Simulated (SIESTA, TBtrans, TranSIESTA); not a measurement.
# CO in line between two Bi chains: electron transport, part 2 of 2

A study of how the conductance of CO in line between two Bi chains changes with the level of theory. The current runs along the third cell vector; the first and last atoms are layers of the leads.

SIESTA 5.4.2, TranSIESTA 5.4.2 and TBtrans 5.4.2; PBE, numerical atomic orbitals (DZP), PseudoDojo norm-conserving files converted to PSML; other levels are named step by step (the session's first sound run).

So far, transmission at the Fermi level: step 4 (T(E) at 0 V, case PBE, DZP) 1.63; step 6 (case basis TZP) 1.62; step 8 (LDA PseudoDojo norm-conserving, case functional LDA) 1.65.

### Step 9. The junction at zero bias, case basis SZP

This step: PBE, numerical atomic orbitals (SZP), PseudoDojo norm-conserving files converted to PSML; open system by non-equilibrium Green functions (TranSIESTA 5.4.2).

Changed here: basis SZP. A smaller basis is cheaper as a rule and a larger one more complete; the conductance shows what that is worth. The electrode was run again at this level first.

Input file DEV.fdf:

```
SystemLabel DEV
NumberOfAtoms 12
NumberOfSpecies 3
%block ChemicalSpeciesLabel
  1 83 Bi
  2 6 C
  3 8 O
%endblock ChemicalSpeciesLabel
LatticeConstant 1.0 Ang
%block LatticeVectors
  9.000000 0.000000 0.000000
  0.000000 9.000000 0.000000
  0.000000 0.000000 31.234500
%endblock LatticeVectors
AtomicCoordinatesFormat Ang
%block AtomicCoordinatesAndAtomicSpecies
  4.500000 4.500000 1.450000 1
  4.500000 4.500000 4.350000 1
  4.500000 4.500000 7.250000 1
  4.500000 4.500000 10.150000 1
  4.500000 4.500000 13.050000 1
  4.500000 4.500000 15.092300 2
  4.500000 4.500000 16.252300 3
  4.500000 4.500000 18.184500 1
  4.500000 4.500000 21.084500 1
  4.500000 4.500000 23.984500 1
  4.500000 4.500000 26.884500 1
  4.500000 4.500000 29.784500 1
%endblock AtomicCoordinatesAndAtomicSpecies
XC.Functional GGA
XC.Authors PBE
PAO.BasisSize SZP
PAO.EnergyShift 0.01 Ry
PAO.SplitNorm 0.15
Mesh.Cutoff 300 Ry
ElectronicTemperature 300 K
Spin non-polarized
MaxSCFIterations 200
SCF.MustConverge true
SCF.DM.Tolerance 0.002
SCF.H.Tolerance 0.03 eV
TS.SCF.DM.Tolerance 0.0001
TS.SCF.H.Tolerance 2.205e-04 Ry
SCF.Mixer.Method Pulay
SCF.Mixer.Weight 0.1
SCF.Mixer.History 10
WriteMullikenPop 1
%block kgrid.MonkhorstPack
  1 0 0 0.0
  0 1 0 0.0
  0 0 5 0.0
%endblock kgrid.MonkhorstPack
%block TS.Elecs
  Left
  Right
%endblock TS.Elecs
%block TS.Elec.Left
  HS ELEC.TSHS
  DM-init bulk
  chemical-potential Left
  semi-inf-direction -A3
  electrode-position 1
  bulk true
  Eta 0.0001 eV
  Out-of-core true
  tbt.Out-of-core false
%endblock TS.Elec.Left
%block TS.Elec.Right
  HS ELEC.TSHS
  DM-init bulk
  chemical-potential Right
  semi-inf-direction +A3
  electrode-position end -1
  bulk true
  Eta 0.0001 eV
  Out-of-core true
  tbt.Out-of-core false
%endblock TS.Elec.Right
%block TS.ChemPots
  Left
  Right
%endblock TS.ChemPots
%block TS.ChemPot.Left
  mu V/2
  contour.eq
    begin
      C-Left
      T-Left
    end
%endblock TS.ChemPot.Left
%block TS.Contour.C-Left
  part circle
  from -50.0 eV + V/2 to -10 kT + V/2
  points 25
  method g-legendre
%endblock TS.Contour.C-Left
%block TS.Contour.T-Left
  part tail
  from prev to inf
  points 10
  method g-fermi
%endblock TS.Contour.T-Left
%block TS.ChemPot.Right
  mu -V/2
  contour.eq
    begin
      C-Right
      T-Right
    end
%endblock TS.ChemPot.Right
%block TS.Contour.C-Right
  part circle
  from -50.0 eV - V/2 to -10 kT - V/2
  points 25
  method g-legendre
%endblock TS.Contour.C-Right
%block TS.Contour.T-Right
  part tail
  from prev to inf
  points 10
  method g-fermi
%endblock TS.Contour.T-Right
TS.Elecs.Neglect.Principal true
TS.Contours.Eq.Pole 2.5 eV
%block TS.Contours.nEq
  neq
%endblock TS.Contours.nEq
%block TS.Contour.nEq.neq
  part line
  from -|V|/2 - 5 kT to |V|/2 + 5 kT
  delta 0.02 eV
  method mid-rule
%endblock TS.Contour.nEq.neq
SaveElectrostaticPotential true
DM.UseSaveDM true
SolutionMethod transiesta
TS.Voltage 0 eV
TS.SCF.dQ.Converge false
TS.Contours.nEq.Eta 0.005 eV
```

Started as:

```sh
> OMP_NUM_THREADS=1 mpirun -n 2 siesta DEV.fdf > szp.scf0.out
```

Wall time 62 s (2 MPI ranks of Arm Neoverse N1, shared host); peak memory 0.81 GiB.

The open region is not held to a fixed charge; it ends 0.0014 electron over neutrality, which is small. The largest force on an atom between the electrode layers and over 3 Å from them is 11 eV/Å, so this geometry lies far from its minimum at this level.

### Step 10. Transmission at zero bias, case basis SZP

This step: PBE, numerical atomic orbitals (SZP), PseudoDojo norm-conserving files converted to PSML; open system by non-equilibrium Green functions (TBtrans 5.4.2).

Input file TBT.fdf:

```
TS.Voltage 0 eV
%block TBT.k
  1 0 0 0.0
  0 1 0 0.0
  0 0 1 0.0
%endblock TBT.k
%block TBT.Contour.line
  from -2.0125 eV to 2.0125 eV
  delta 0.025 eV
  method mid-rule
%endblock TBT.Contour.line
TBT.T.Bulk true
TBT.DOS.Gf true
TBT.T.Eig 3
TBT.Elecs.Eta 0.0001 eV
TBT.DOS.A true
TBT.Current.Orb true
%include DEV.fdf
```

Started as:

```sh
> OMP_NUM_THREADS=1 mpirun -n 2 tbtrans TBT.fdf > szp.tbt0.out
```

Run time: 2.2 s. Hardware: 2 MPI ranks; peak memory 0.2 GiB.

One spin. Transmission against energy, zero at the Fermi level:

```
energy (eV)  transmission
     -2.000        0.0392
     -1.800        0.0424
     -1.600        0.0456
     -1.400          1.68
     -1.300          1.89
     -1.200          1.87
     -1.000          1.81
     -0.800          1.78
     -0.600          1.76
     -0.400          1.73
     -0.200          1.69
      0.000          1.63
      0.200          1.55
      0.400          1.45
      0.600          1.33
      0.800          1.20
      1.000          1.05
      1.200         0.879
      1.400         0.681
      1.600         0.434
      1.800        0.0962
      2.000        0.0938
```

The conductance is 1.63 G0, within 0.5 % of that of the case PBE, DZP. The largest eigenchannels at the Fermi level pass 0.78, 0.78 and 0.068.

### Step 11. Self-consistent junction, 0 V, case periodic cell

This step: PBE, numerical atomic orbitals (DZP), PseudoDojo norm-conserving files converted to PSML; periodic run of the junction (SIESTA 5.4.2).

Changed here: periodic cell. A periodic run needs no contour and no self-energies in its cycle; at zero bias it agrees with the open one where the leads screen well.

DEV.fdf, as its differences from that of step 9:

```diff
@@ -31,3 +31,3 @@
 XC.Authors PBE
-PAO.BasisSize SZP
+PAO.BasisSize DZP
 PAO.EnergyShift 0.01 Ry
@@ -39,6 +39,4 @@
 SCF.MustConverge true
-SCF.DM.Tolerance 0.002
-SCF.H.Tolerance 0.03 eV
-TS.SCF.DM.Tolerance 0.0001
-TS.SCF.H.Tolerance 2.205e-04 Ry
+SCF.DM.Tolerance 0.0001
+SCF.H.Tolerance 0.001 eV
 SCF.Mixer.Method Pulay
@@ -135,5 +133,3 @@
 DM.UseSaveDM true
-SolutionMethod transiesta
-TS.Voltage 0 eV
-TS.SCF.dQ.Converge false
-TS.Contours.nEq.Eta 0.005 eV
+SolutionMethod diagon
+TS.HS.Save true
```

Started as:

```sh
> OMP_NUM_THREADS=1 mpirun -n 2 siesta DEV.fdf > periodic.scf0.out
```

The job ended after 52 s (2 MPI ranks; peak memory 0.86 GiB).

Counted from each run's Fermi level, the end layer's on-site energies lie 0.065 eV from those of the bulk electrode, a step that scatters a little. The largest force on an atom between the electrode layers is 7.6 eV/Å, so this geometry lies far from its minimum at this level.

### Step 12. Transmission at zero bias, case periodic cell

This step: PBE, numerical atomic orbitals (DZP), PseudoDojo norm-conserving files converted to PSML; Hamiltonian of the periodic cell between leads' self-energies (TBtrans 5.4.2).

TBT.fdf, as its differences from that of step 10:

```diff
@@ -1,2 +1,3 @@
 TS.Voltage 0 eV
+TBT.HS DEV.TSHS
 %block TBT.k
```

Started as:

```sh
> OMP_NUM_THREADS=1 mpirun -n 2 tbtrans TBT.fdf > periodic.tbt0.out
```

Wall time 3.7 s (2 MPI ranks); peak memory 0.2 GiB.

One spin. The transmission by energy, zero at the Fermi level:

```
energy (eV)  transmission
     -2.000        0.0431
     -1.800        0.0455
     -1.600        0.0477
     -1.400          1.70
     -1.350          1.98
     -1.200          1.86
     -1.000          1.78
     -0.800          1.78
     -0.600          1.77
     -0.400          1.75
     -0.200          1.71
      0.000          1.64
      0.200          1.55
      0.400          1.44
      0.600          1.29
      0.800          1.13
      1.000         0.955
      1.200         0.770
      1.400         0.572
      1.600         0.348
      1.800        0.0794
      2.000        0.0824
```

The conductance is 1.64 G0, 0.83 % over that of the case PBE, DZP. The largest eigenchannels at the Fermi level pass 0.79, 0.79 and 0.061. By hand: Mott's formula S = −(π²k²T/3e) d ln T/dE has the factor 7.33 µV/K × eV at 300 K; T(−0.05 eV) = 1.660 and T(+0.05 eV) = 1.622 give a slope of -0.231 per eV and S ≈ 1.69 µV/K, against 1.70 from the full integral.

### Step 13. Levels compared

This step: transmission of one junction over levels of basis, functional and code, with cost (SIESTA post-processed).

The levels are set side by side. They share one geometry, unless a row names other leads, so they differ by the settings that each row names.

Times from shared hosts. Ladder, by row:

```
         level  program  T at E_F, sum over listed spins  conductance (G0)  r.m.s. of T(E) from the first row  core-minutes, all zero-bias steps
      PBE, DZP  TBtrans                            1.628             1.627                                  0                               2.88
     basis TZP  TBtrans                            1.624             1.623                           0.004889                               3.36
functional LDA  TBtrans                            1.655             1.654                            0.04127                               1.93
     basis SZP  TBtrans                            1.627             1.627                            0.03695                               2.43
 periodic cell  TBtrans                            1.642             1.641                            0.03112                               2.21
```

1e-10 stands for smaller values and for energies where a level's lead has no channel. The transmission by energy, zero at the Fermi level:

```
energy (eV)  PBE, DZP  basis TZP  functional LDA  basis SZP  periodic cell
     -2.000    0.0390     0.0387          0.0366     0.0392         0.0431
     -1.800    0.0418     0.0414          0.0394     0.0424         0.0455
     -1.600    0.0444     0.0441          0.0420     0.0456         0.0477
     -1.400      1.71       1.72            1.57       1.68           1.70
     -1.325      1.94       1.94            1.91       1.88           1.98
     -1.300      1.94       1.94            1.93       1.89           1.96
     -1.275      1.94       1.93            1.93       1.89           1.93
     -1.200      1.90       1.90            1.91       1.87           1.86
     -1.000      1.84       1.83            1.86       1.81           1.78
     -0.800      1.81       1.80            1.83       1.78           1.78
     -0.600      1.79       1.78            1.80       1.76           1.77
     -0.400      1.75       1.74            1.77       1.73           1.75
     -0.200      1.70       1.69            1.72       1.69           1.71
      0.000      1.63       1.62            1.65       1.63           1.64
      0.200      1.54       1.53            1.57       1.55           1.55
      0.400      1.43       1.43            1.46       1.45           1.44
      0.600      1.30       1.30            1.33       1.33           1.29
      0.800      1.15       1.15            1.18       1.20           1.13
      1.000     0.993      0.996            1.02       1.05          0.955
      1.200     0.817      0.820           0.834      0.879          0.770
      1.400     0.619      0.619           0.623      0.681          0.572
      1.600     0.382      0.376           0.370      0.434          0.348
      1.800    0.0822     0.0810          0.0797     0.0962         0.0794
      2.000    0.0848     0.0835          0.0821     0.0938         0.0824
```

### Step 14. The junction at zero bias: weight = 0.2, history = 3 and mesh = 100

This step: PBE, numerical atomic orbitals (DZP), PseudoDojo norm-conserving files converted to PSML; open system by non-equilibrium Green functions (TranSIESTA 5.4.2).

Changed here: weight 0.2, history 3, mesh cutoff 100 Ry. The mixing changes the road to self-consistency and should leave the result alone.

DEV.fdf, as its differences from that of step 11:

```diff
@@ -34,3 +34,3 @@
 PAO.SplitNorm 0.15
-Mesh.Cutoff 300 Ry
+Mesh.Cutoff 100 Ry
 ElectronicTemperature 300 K
@@ -39,7 +39,9 @@
 SCF.MustConverge true
-SCF.DM.Tolerance 0.0001
-SCF.H.Tolerance 0.001 eV
+SCF.DM.Tolerance 0.002
+SCF.H.Tolerance 0.03 eV
+TS.SCF.DM.Tolerance 0.0001
+TS.SCF.H.Tolerance 2.205e-04 Ry
 SCF.Mixer.Method Pulay
-SCF.Mixer.Weight 0.1
-SCF.Mixer.History 10
+SCF.Mixer.Weight 0.2
+SCF.Mixer.History 3
 WriteMullikenPop 1
@@ -133,3 +135,5 @@
 DM.UseSaveDM true
-SolutionMethod diagon
-TS.HS.Save true
+SolutionMethod transiesta
+TS.Voltage 0 eV
+TS.SCF.dQ.Converge false
+TS.Contours.nEq.Eta 0.005 eV
```

Started as:

```sh
> OMP_NUM_THREADS=1 mpirun -n 2 siesta DEV.fdf > dzp.v0.scf0.out
```

The job ended after 36 s (2 MPI ranks; peak memory 0.45 GiB).

The open region is not held to a fixed charge; it ends 0.0089 electron under neutrality, which is small. The largest force on an atom between the electrode layers and over 3 Å from them is 7.9 eV/Å, so this geometry lies far from its minimum at this level.

### Step 15. T(E) at 0 V: weight = 0.2, history = 3 and mesh = 100

This step: PBE, numerical atomic orbitals (DZP), PseudoDojo norm-conserving files converted to PSML; open system by non-equilibrium Green functions (TBtrans 5.4.2).

TBT.fdf, as its differences from that of step 12:

```diff
@@ -1,3 +1,2 @@
 TS.Voltage 0 eV
-TBT.HS DEV.TSHS
 %block TBT.k
```

Started as:

```sh
> OMP_NUM_THREADS=1 mpirun -n 2 tbtrans TBT.fdf > dzp.v0.tbt0.out
```

The job ended after 3.7 s (2 MPI ranks; peak memory 0.2 GiB).

One spin. Transmission against energy, zero at the Fermi level:

```
energy (eV)  transmission
     -2.000        0.0391
     -1.900        0.0405
     -1.800        0.0418
     -1.700        0.0432
     -1.600        0.0445
     -1.500        0.0458
     -1.400          1.71
     -1.325          1.94
     -1.300          1.94
     -1.200          1.90
     -1.100          1.87
     -1.000          1.84
     -0.900          1.82
     -0.800          1.81
     -0.700          1.80
     -0.600          1.79
     -0.500          1.77
     -0.400          1.75
     -0.300          1.73
     -0.200          1.70
     -0.100          1.67
      0.000          1.63
      0.100          1.58
      0.200          1.54
      0.300          1.48
      0.400          1.43
      0.500          1.36
      0.600          1.30
      0.700          1.23
      0.800          1.15
      0.900          1.07
      1.000         0.993
      1.100         0.908
      1.200         0.818
      1.300         0.722
      1.400         0.620
      1.500         0.507
      1.600         0.382
      1.700         0.238
      1.800        0.0822
      1.900        0.0835
      2.000        0.0848
```

The conductance is 1.63 G0, within 0.5 % of that of the case PBE, DZP. The largest eigenchannels at the Fermi level pass 0.78, 0.78 and 0.063. By hand: Mott's formula S = −(π²k²T/3e) d ln T/dE has the factor 7.33 µV/K × eV at 300 K; T(−0.05 eV) = 1.648 and T(+0.05 eV) = 1.607 give a slope of -0.250 per eV and S ≈ 1.83 µV/K, against 1.83 from the full integral.

### Step 16. What came out

| Item | Value |
| --- | --- |
| conductance, PBE, DZP | 1.63 G₀ |
| conductance, basis TZP | 1.62 G₀ |
| conductance, functional LDA | 1.65 G₀ |
| conductance, basis SZP | 1.63 G₀ |
| conductance, periodic cell | 1.64 G₀ |
| conductance, weight 0.2, history 3, mesh cutoff 100 Ry, no harm here | 1.63 G₀ |

In words: The conductance is 1.63 G0 by PBE, DZP and spans 1.62 (basis TZP) to 1.65 G0 (functional LDA) over the 5 levels of the ladder counted here; side tests aren't counted. So the choice hardly matters here. In the case PBE, DZP the junction passes 54 % of what the lead's channels allow. Among rungs that give a conductance the cost spans 1.9 to 3.4 core-minutes on shared hosts, where costs within about 30 % count as alike and the number of cycles enters too; among the ladder's rungs the cheapest within 10 % of the conductance by PBE, DZP is functional LDA, periodic cell or basis SZP, a match at the Fermi level that need not hold over the whole curve. The geometry stands as built, unrelaxed; at zero bias the first case bears forces up to 7.9 eV/Å on atoms away from the electrode layers. The leads are evenly spaced chains of single atoms, an idealisation: real ones can dimerise or buckle, and some carry moments. Spin-orbit coupling is left out. Of the session's 19 records, 5 are not shown: repeated electrode runs and relaxations, cycles of the same form as earlier ones, some side tests of settings, or summaries that rest on unsound runs.

[Logs are printed without paths, hosts, clocks, repeated set-up lines and the standing remarks that a program may print on its own settings, such as how far it seeks lower states.]

[Hosts, paths, dates, database ids (printed as entryN), source tags and the programs' standing remarks are cut or masked in the printed files.]
